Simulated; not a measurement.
**How many bands does the GW gap of KMgF3 (Pm-3m) need?**

Wanted: a G0W0 gap for KMgF3 (Pm-3m) that is converged in bands and cutoff, or an estimate of the limit.

Program: an electronic-structure code. Level of theory: G0W0 on PBE, plane waves, PAW; PAW set soft_1. Results are calculated unless marked as measured.

## Step 1: Set-up

It takes space group Pm-3m (No. 221, cubic). The conventional cell has a = 3.986 Å, b = 3.986 Å, c = 3.986 Å, α = 90.00°, β = 90.00°, γ = 90.00°. Nearest to K lie 12 F at 2.82 Å. Nearest to Mg lie 6 F at 1.99 Å. Nearest to F lie 2 Mg at 1.99 Å and 4 K at 2.82 Å. Farther neighbours and most contacts between anions are not listed.

As a file:

```cif
data_structure
_symmetry_space_group_name_H-M 'Pm-3m'
_symmetry_Int_Tables_number 221
_cell_length_a 3.9859
_cell_length_b 3.9859
_cell_length_c 3.9859
_cell_angle_alpha 90.000
_cell_angle_beta 90.000
_cell_angle_gamma 90.000
_cell_volume 63.33
loop_
_atom_site_label
_atom_site_type_symbol
_atom_site_symmetry_multiplicity
_atom_site_Wyckoff_symbol
_atom_site_fract_x
_atom_site_fract_y
_atom_site_fract_z
_atom_site_occupancy
K1 K 1 b 0.50000 0.50000 0.50000 1
Mg1 Mg 1 a 0.00000 0.00000 0.00000 1
F1 F 3 d 0.50000 0.00000 0.00000 1
```

The cell and positions come from the Crystallography Open Database and are kept as given unless a step says otherwise.

## Step 2: 66 empty bands, screening to 60 eV

G0W0 replaces the xc potential by the self-energy, built once from these orbitals. Only a window of levels is corrected, while the sums run over the empty bands that the input names. This step takes PAW set soft_1 files.

Contents of input.yaml:

```yaml
crystal:
  lattice:
    - [3.9859, 0.0, 0.0]
    - [0.0, 3.9859, 0.0]
    - [0.0, 0.0, 3.9859]
  atoms:
    - { symbol: K, position: [0.5, 0.5, 0.5] }
    - { symbol: Mg, position: [0.0, 0.0, 0.0] }
    - { symbol: F, position: [0.5, 0.0, 0.0] }
    - { symbol: F, position: [0.0, 0.5, 0.0] }
    - { symbol: F, position: [0.0, 0.0, 0.5] }
kpoints:
  mp_grid: { grid: [4, 4, 4] }
hamiltonian:
  xc: pbe
  pseudopotentials: { kind: paw, paw: { folder: soft_1 } }
scf:
  occupations: { method: fixed }
gw:
  n_empty_bands: 66
  ecut_chi: 60
  qp_bands: [v2, c2]
  qp_kpoints: band_edges
  screening: { model: contour_deformation }
```

Launch:

```bash
$ dft run input.yaml --threads 2 --pin off --max-ram 92160MiB --backend cuda --events-out ev --progress --plain --runs-dir out --devices 1 --max-vram 13GiB
```

Numbers of over 12 decimals in the logs are rounded to 6 here.

Output:

```text
GPUs: using 1 of 1 available (devices: 1).
Engine: dft, x86_64-unknown-linux-gnu
Pseudopotentials: kind: paw
Pseudopotential: K, paw, valence charge 9, recommended cutoff 420 eV (normal), soft_1/K.paw
Pseudopotential: Mg, paw, valence charge 10, recommended cutoff 420 eV (normal), soft_1/Mg.paw
Pseudopotential: F, paw, valence charge 7, recommended cutoff 420 eV (normal), soft_1/F.paw
Functional definition: PBE
  parameter kappa = 0.804
  parameter beta = 0.066725
  exchange = pbe_x(kappa = kappa, mu = beta*pi^2/3)
  correlation = pbe_c(beta = beta)
device memory: the entry about to start is reckoned to put 0.6 GiB on a device that reports 63.5 GiB free (of which the cap on the GPU budget leaves the run 13.0 GiB)
GPU FFT provider: cuFFT
GPU libraries: cuBLAS 13.8.2, cuFFT 12.4.0, cuSOLVER 12.3.4
Crystal: 5 atoms, lattice volume = 63.326 Å³
Basis set: ecut = 420 eV, 1237 PW (Γ)
Bands: 25, of which v1, the nominal top of the filled ones, is band 20 counted from 1 (19 counted from 0)
Symmetry: 48 space group operations
Space group: Pm-3m (ITA 221), of the structure as read, at distance tolerance 4.0e-5 Å
k-points: 10 of 64
Non-local potential: K, projectors of the file, l = 0: 3, l = 1: 2, l = 2: 2
Non-local potential: Mg, projectors of the file, l = 0: 3, l = 1: 2, l = 2: 1
Non-local potential: F, projectors of the file, l = 0: 2, l = 1: 2, l = 2: 1
PAW form: soft (Blöchl's): semilocal exchange-correlation on the pseudo side does not see the compensation charge
PAW one-centre angular grid: K, 110 points (default); XC on 64 Gauss nodes
PAW one-centre angular grid: Mg, 110 points (default); XC on 64 Gauss nodes
PAW one-centre angular grid: F, 110 points (default); XC on 64 Gauss nodes
Initial density: superposition of atomic densities (chi_scale 0.1, normalization cell, long waves kept (reshape's long-wave potential 0.00 eV rms))
Initial wavefunctions: pseudopotential atomic-orbital guess
GPU buffer pool allocated for 19683 grid points (all kernels)
GPU transforms: local potential and band sums: pruned to the plane-wave sphere, on 27×27×27
Functional: x = pbe(κ = 0.804, μ = 0.219515), c = pbe(β = 0.066725)
SCF iter   1: F=—  HF=-5897.934082 eV  |F-HF|=—  |Δ(HF+E_count)|=         —  Δρ=1.38e-1  dr2=9.73e0  ethr=3.10e-3  ⟨swp⟩=4.0  Hψ=1100  notcnv=0  defer=14
preconditioner: auto → Resta (q_TF=auto, 2.527 Å⁻¹)  ε∞=3.6  [insulator: Δε(μ)=4.860 eV  Ē_g=15.867 eV  n_scr=18 (ndim 8)  ℏωp=25.6 eV  f_vac=0.000  ε∞_Penn≈3.6]
SCF iter   2: F=—  HF=-5895.012631 eV  |F-HF|=—  |Δ(HF+E_count)|=    2.92e0  Δρ=4.81e-2  dr2=1.22e0  ethr=3.10e-3  ⟨swp⟩=3.1  Hψ=593  notcnv=0  defer=23
SCF iter   3: F=—  HF=-5894.765576 eV  |F-HF|=—  |Δ(HF+E_count)|=   2.47e-1  Δρ=2.09e-2  dr2=3.30e-1  ethr=3.05e-3  ⟨swp⟩=3.0  Hψ=540  notcnv=0  defer=14
SCF iter   4: F=—  HF=-5894.700291 eV  |F-HF|=—  |Δ(HF+E_count)|=   6.53e-2  Δρ=5.05e-3  dr2=1.35e-2  ethr=8.25e-4  ⟨swp⟩=3.0  Hψ=455  notcnv=0  defer=26
SCF iter   5: F=—  HF=-5894.704122 eV  |F-HF|=—  |Δ(HF+E_count)|=   3.83e-3  Δρ=1.12e-3  dr2=4.33e-4  ethr=3.38e-5  ⟨swp⟩=2.0  Hψ=454  notcnv=0  defer=27
SCF iter   6: F=—  HF=-5894.704372 eV  |F-HF|=—  |Δ(HF+E_count)|=   2.50e-4  Δρ=2.62e-4  dr2=3.03e-5  ethr=1.08e-6  ⟨swp⟩=2.0  Hψ=464  notcnv=0  defer=27
SCF iter   7: F=—  HF=-5894.704413 eV  |F-HF|=—  |Δ(HF+E_count)|=   4.12e-5  Δρ=3.60e-5  dr2=4.26e-7  ethr=7.57e-8  ⟨swp⟩=2.0  Hψ=465  notcnv=0  defer=24
SCF iter   8: F=-5894.704414 eV  HF=-5894.704414 eV  |F-HF|=2.02e-8  |Δ(HF+E_count)|=   8.34e-7  Δρ=4.99e-6  dr2=1.54e-8  ethr=2.50e-10  ⟨swp⟩=9.2  Hψ=1117  notcnv=0
SCF 1 converged in 8 iterations: F = -5894.704414 eV  dr2 = 1.54e-8
  greatest PAW one-centre occupation: 1.000 electrons in one spin orbital (limit 2), on the Mg atom at site 1 (counted from 0), in its partial waves of l = 0
device memory: the entry about to start is reckoned to put 0.7 GiB on a device that reports 62.8 GiB free (of which the cap on the GPU budget leaves the run 13.0 GiB)
NSCF: frozen V_eff on 10 k-points, pencils in batches of 32, up to order 100
the band table was solved once the SCF had ended and its energy, with any forces and stress, was formed, with the checks that follow a solve (1082 applications of the Hamiltonian). They found nothing against the state; the energy, forces and stress were not computed again (output.eigenvalues in the input reference)
device memory: the entry about to start is reckoned to put 1.1 GiB on a device that reports 62.7 GiB free (of which the cap on the GPU budget leaves the run 13.0 GiB)
NSCF: frozen V_eff on 10 k-points
G₀W₀ screening: q 1/10
[... further progress lines ...]
SCF converged after 8 iterations
Free energy (F): -5894.704414 eV
Harris-Foulkes:  -5894.704414 eV  (|F-HF|=2.02e-8)
Internal energy: -5894.704414 eV  (E = F + TS)
E sigma→0 (E₀):  -5894.704414 eV
Fermi energy:    2.822569 eV
--- Per-component energies (eV) ---
  E_band       = -501.006003
  E_kinetic    = 925.286130
  E_local      = -3841.534555  (includes V_loc(G=0)·N_el)
  E_nonlocal   = 468.976609
  E_hartree    = 1369.488562
  E_xc         = -396.727617
  E_vxc        = -500.781031  (∫ρ·V_xc dr)
  E_paw        = -1698.557859  (= ΣΔE_a)
  E_vpaw       = -291.933820  (= ΣTr[D̂ρ^β])
  E_aug_tail   = 0.001871  (compensation charges beyond the density's cutoff)
  E_ewald      = -2721.637555
  E_smearing   = -0.000000  (= −TS)
  E_closure    = 0.000000  (closes the sum)
  Σ components = -5894.704414   (vs F -5894.704414, Δ=0.00e0)
--- Band table (eV; the first three rows and the last of 10) ---
  k-point 0: bands = [... 16 lower, 2.1982, 2.5020, 2.5020, 2.5020, 10.1564, 12.9138, 12.9138, 15.0379, ... 1 higher]
  k-point 1: bands = [... 16 lower, 2.0846, 2.0846, 2.3972, 2.3972, 11.1709, 13.4064, 13.4736, 15.2940, ... 1 higher]
  k-point 2: bands = [... 16 lower, 1.9636, 1.9636, 2.2949, 2.2949, 12.9551, 13.2981, 13.9407, 15.6006, ... 1 higher]
  k-point 9: bands = [... 16 lower, 1.7167, 2.8226, 2.8226, 2.8226, 13.2845, 13.2845, 13.2845, 16.7871, ... 1 higher]
--- G₀W₀: contour deformation, 5 samples at zero and on the imaginary axis and 2 off it, 64 q-points, 66 empty bands' worth ---
  eigenvalues of the whole cell's RPA ε∞ on this k-mesh (on a slab, of 1 + 4πα/V) = 2.0089, 2.0089, 2.0089; static W/v taken at q = 0 is 0.497784
  bands read: the sum over 86 bands ends inside a degenerate multiplet in 4 slots, whose members it reads at an even weight; the widest, k=9: bands 85 to 87 (counted from 1) at 2/3 each
  gw.qp_kpoints: band_edges: 10 of 10 stored k-points solved, in 1 pass; an edge of the gap read off the rows below is read off those points alone
    ik  band        ε_KS         Σx   Σc(E_QP)       V_xc       Z   E_QP_lin       E_QP  E_QP is
     0    19      2.5020   -31.8158     5.3193   -24.0067  0.8214    -0.0425     0.0122  root
     0    20      2.5020   -31.8158     5.3193   -24.0067  0.8214    -0.0425     0.0122  root
     0    21     10.1564    -7.2035    -3.1938   -11.8817  0.8938    11.6501    11.6409  root
     0    22     12.9138    -5.0359    -3.2451   -10.4619  0.8925    15.1179    15.0947  root
     1    19      2.3972   -31.6275     5.3298   -23.7754  0.8208    -0.1822    -0.1252  root
     1    20      2.3972   -31.6275     5.3298   -23.7754  0.8208    -0.1822    -0.1252  root
     1    21     11.1709    -8.1451    -3.1169   -12.9044  0.8889    12.8251    12.8132  root
     1    22     13.4064    -5.8786    -3.2305   -11.4573  0.8886    15.7830    15.7546  root
     2    19      2.2949   -31.4257     5.3485   -23.5205  0.8199    -0.3215    -0.2618  root
     2    20      2.2949   -31.4257     5.3485   -23.5205  0.8199    -0.3215    -0.2618  root
     2    21     12.9551    -8.0282    -3.1135   -13.0927  0.8830    14.9251    14.9060  root
     2    22     13.2981    -8.6782    -3.2861   -13.9692  0.8829    15.3240    15.3031  root
     3    19      2.2419   -31.3224     5.3267   -23.4350  0.8202    -0.3789    -0.3189  root
     3    20      2.5104   -31.6641     5.3642   -23.7603  0.8201    -0.0875    -0.0292  root
     3    21     11.9704    -8.4447    -3.1379   -13.3543  0.8860    13.7568    13.7421  root
     3    22     13.7925    -6.3649    -3.2779   -12.0919  0.8861    16.2739    16.2416  root
     4    19      2.1705   -31.2167     5.3260   -23.3157  0.8199    -0.4655    -0.4045  root
     4    20      2.5482   -31.5675     5.3803   -23.6236  0.8196    -0.0754    -0.0154  root
     4    21     13.5675    -8.6591    -3.2954   -14.1929  0.8814    15.8328    15.8058  root
     4    22     13.6399    -8.1159    -3.1799   -13.3655  0.8809    15.7324    15.7095  root
     5    19      1.9312   -30.6017     5.2977   -22.6400  0.8190    -0.8007    -0.7327  root
     5    20      2.8020   -32.0023     5.3956   -24.0936  0.8202     0.2327     0.2890  root
     5    21     13.7524    -8.4437    -3.3119   -14.3737  0.8806    16.4085    16.3705  root
     5    22     14.5162    -8.1752    -3.2643   -14.0445  0.8773    17.1617    17.1211  root
[...]
8    19      2.5091   -31.4531     5.3655   -23.5194  0.8196    -0.1194    -0.0591  root
     8    20      2.8122   -32.0364     5.3993   -24.1255  0.8202     0.2445     0.3007  root
     8    21     13.5191    -7.2762    -3.3292   -13.0665  0.8853    16.0119    15.9801  root
     8    22     13.9547    -6.8182    -3.3669   -12.5919  0.8860    16.3924    16.3615  root
     9    19      2.8226   -32.0704     5.4032   -24.1569  0.8202     0.2562     0.3122  root
     9    20      2.8226   -32.0704     5.4032   -24.1569  0.8202     0.2562     0.3122  root
     9    21     13.2845    -6.2326    -3.3534   -11.9028  0.8896    15.6283    15.6014  root
     9    22     13.2845    -6.2326    -3.3534   -11.9028  0.8896    15.6283    15.6014  root
```

Elapsed: 7.5 s, on 1 × NVIDIA H100 80GB HBM3 (shared by 6 runs) with 2 threads of AMD EPYC 7R13 (Zen 3), shared host; peak memory 1 GiB; 4.9 s of CPU time.

The column dr2 measures how far the density is from self-consistency, as an energy; F and HF (Harris–Foulkes) agree once it is small.

Numbers from this step:

| Item | Value |
| --- | --- |
| bands summed | 86 |
| RPA ε∞ on this mesh (eigenvalues) | 2.009, 2.009, 2.009 |
| plane waves in the screening matrix | 81 |
| q-points in the mesh | 64 |
| G0W0 gap on the mesh | 11.33 eV |
| k of the valence top | -0.5, -0.5, -0.5 |
| k of the conduction bottom | 0, 0, 0 |
| starting gap on the mesh | 7.334 eV |
| Z at the valence top | 0.8202 |
| Z at the conduction bottom | 0.8938 |
| least direct G0W0 gap on the computed points | 11.63 eV |

The gap on the mesh goes from 7.33 eV to 11.33 eV, a correction of +3.99 eV. Between the two edge states, bare exchange in place of the xc potential would open the gap by 12.59 eV, and correlation takes back 8.60 eV.

## Step 3: 189 empty bands, screening to 120 eV

Bands and screening cutoff are moved together, since each hides the error of the other.

Edit input.yaml of step 2 so:

```diff
@@ -19,4 +19,4 @@
 gw:
-  n_empty_bands: 66
-  ecut_chi: 60
+  n_empty_bands: 189
+  ecut_chi: 120
   qp_bands: [v2, c2]
```

Output:

```text
GPUs: using 1 of 1 available (devices: 1).
[...]
GPU FFT provider: cuFFT
GPU libraries: cuBLAS 13.8.2, cuFFT 12.4.0, cuSOLVER 12.3.4
Crystal: 5 atoms, lattice volume = 63.326 Å³
Basis set: ecut = 420 eV, 1237 PW (Γ)
Bands: 25, of which v1, the nominal top of the filled ones, is band 20 counted from 1 (19 counted from 0)
Symmetry: 48 space group operations
[...]
k-points: 10 of 64
[...]
GPU buffer pool allocated for 19683 grid points (all kernels)
[...]
SCF iter   1: F=—  HF=-5897.934082 eV  |F-HF|=—  |Δ(HF+E_count)|=         —  Δρ=1.38e-1  dr2=9.73e0  ethr=3.10e-3  ⟨swp⟩=4.0  Hψ=1100  notcnv=0  defer=14
[...]
SCF iter   8: F=-5894.704414 eV  HF=-5894.704414 eV  |F-HF|=2.02e-8  |Δ(HF+E_count)|=   8.34e-7  Δρ=4.99e-6  dr2=1.54e-8  ethr=2.50e-10  ⟨swp⟩=9.2  Hψ=1117  notcnv=0
SCF 1 converged in 8 iterations: F = -5894.704414 eV  dr2 = 1.54e-8
[...]
NSCF: frozen V_eff on 10 k-points, pencils in batches of 32, up to order 100
[...]
NSCF: frozen V_eff on 10 k-points
G₀W₀ screening: q 1/10
[... further progress lines ...]
SCF converged after 8 iterations
Free energy (F): -5894.704414 eV
[...]
Internal energy: -5894.704414 eV  (E = F + TS)
E sigma→0 (E₀):  -5894.704414 eV
Fermi energy:    2.822569 eV
[...]
--- Band table (eV; the first three rows and the last of 10) ---
  k-point 0: bands = [... 16 lower, 2.1982, 2.5020, 2.5020, 2.5020, 10.1564, 12.9138, 12.9138, 15.0379, ... 1 higher]
  k-point 1: bands = [... 16 lower, 2.0846, 2.0846, 2.3972, 2.3972, 11.1709, 13.4064, 13.4736, 15.2940, ... 1 higher]
  k-point 2: bands = [... 16 lower, 1.9636, 1.9636, 2.2949, 2.2949, 12.9551, 13.2981, 13.9407, 15.6006, ... 1 higher]
  k-point 9: bands = [... 16 lower, 1.7167, 2.8226, 2.8226, 2.8226, 13.2845, 13.2845, 13.2845, 16.7871, ... 1 higher]
[...]
0    19      2.5020   -31.8158     5.3429   -24.0067  0.8133    -0.0160     0.0358  root
     0    20      2.5020   -31.8158     5.3429   -24.0067  0.8133    -0.0160     0.0358  root
     0    21     10.1564    -7.2035    -3.2941   -11.8817  0.8910    11.5482    11.5406  root
     0    22     12.9138    -5.0359    -3.4613   -10.4619  0.8909    14.8965    14.8785  root
     1    19      2.3972   -31.6275     5.3575   -23.7754  0.8128    -0.1513    -0.0974  root
     1    20      2.3972   -31.6275     5.3575   -23.7754  0.8128    -0.1513    -0.0974  root
     1    21     11.1709    -8.1451    -3.2350   -12.9044  0.8854    12.7049    12.6952  root
     1    22     13.4064    -5.8786    -3.4533   -11.4573  0.8863    15.5540    15.5318  root
[...]
9    19      2.8226   -32.0704     5.4613   -24.1569  0.8115     0.3186     0.3703  root
     9    20      2.8226   -32.0704     5.4613   -24.1569  0.8115     0.3186     0.3703  root
     9    21     13.2845    -6.2326    -3.5757   -11.9028  0.8872    15.4001    15.3791  root
     9    22     13.2845    -6.2326    -3.5757   -11.9028  0.8872    15.4001    15.3791  root
```

Wall time 16 s (1 × NVIDIA H100 80GB HBM3 (shared by 6 runs) with 2 threads); peak memory 1.1 GiB.

This step gave:

```yaml
bands_summed: 209
rpa_eps_infinity_on_this_mesh_eigenvalues: 2.011, 2.011, 2.011
plane_waves_in_the_screening_matrix: 179
q_points_in_the_mesh: 64
g0w0_gap_on_the_mesh: 11.17 eV
k_of_the_valence_top: -0.5, -0.5, -0.5
k_of_the_conduction_bottom: 0, 0, 0
starting_gap_on_the_mesh: 7.334 eV
z_at_the_valence_top: 0.8115
z_at_the_conduction_bottom: 0.8910
least_direct_g0w0_gap_on_the_computed_points: 11.50 eV
```

Against the run with 4×4×4 mesh, 66 empty bands, screening to 60 eV, PAW set soft_1 files, the gap moves by −0.16 eV.

## Step 4: 406 empty bands, screening to 200 eV

Edit input.yaml of step 3 so:

```diff
@@ -19,4 +19,4 @@
 gw:
-  n_empty_bands: 189
-  ecut_chi: 120
+  n_empty_bands: 406
+  ecut_chi: 200.0
   qp_bands: [v2, c2]
```

Output:

```text
GPUs: using 1 of 1 available (devices: 1).
[...]
GPU FFT provider: cuFFT
GPU libraries: cuBLAS 13.8.2, cuFFT 12.4.0, cuSOLVER 12.3.4
Crystal: 5 atoms, lattice volume = 63.326 Å³
Basis set: ecut = 420 eV, 1237 PW (Γ)
Bands: 25, of which v1, the nominal top of the filled ones, is band 20 counted from 1 (19 counted from 0)
Symmetry: 48 space group operations
[...]
k-points: 10 of 64
[...]
1    22     13.4064    -5.8786    -3.5546   -11.4573  0.8856    15.4503    15.4306  root
[...]
9    19      2.8226   -32.0704     5.2878   -24.1569  0.8076     0.1369     0.1968  root
     9    20      2.8226   -32.0704     5.2878   -24.1569  0.8076     0.1369     0.1968  root
     9    21     13.2845    -6.2326    -3.6462   -11.9028  0.8864    15.3278    15.3086  root
     9    22     13.2845    -6.2326    -3.6462   -11.9028  0.8864    15.3278    15.3086  root
[key lines of the parts left out:]
SCF converged after 8 iterations
Free energy (F): -5894.704414 eV
Fermi energy:    2.822569 eV
```

Wall time 21 s (1 × NVIDIA H100 80GB HBM3 (shared by 6 runs) with 2 threads); peak memory 1.4 GiB; 17 s of CPU time.

Numbers from this step:

```yaml
bands_summed: 426
rpa_eps_infinity_on_this_mesh_eigenvalues: 2.007, 2.007, 2.007
plane_waves_in_the_screening_matrix: 437
g0w0_gap_on_the_mesh: 11.34 eV
k_of_the_valence_top: -0.5, -0.5, -0.5
k_of_the_conduction_bottom: 0, 0, 0
starting_gap_on_the_mesh: 7.334 eV
least_direct_g0w0_gap_on_the_computed_points: 11.67 eV
```

Against the run with 4×4×4 mesh, 189 empty bands, screening to 120 eV, PAW set soft_1 files, the gap moves by +0.17 eV.

[end of part 1 of 2]

[Paths, hosts, dates, memory and timing lines, banners, echoed tables and standing remarks are left out of the program output.]

[Logs are printed without paths, hosts, clocks, repeated set-up lines and the standing remarks that a program may print on its own settings, such as how far it seeks lower states.]

[Runs of the session that timed out or met a known fault of the program may be left out.]

[Cells called generated may have been cut or substituted from an entry of the Crystallography Open Database or the Materials Project.]

[Hosts, paths, dates, database ids (printed as entryN), source tags and the programs' standing remarks are cut or masked in the printed files.]
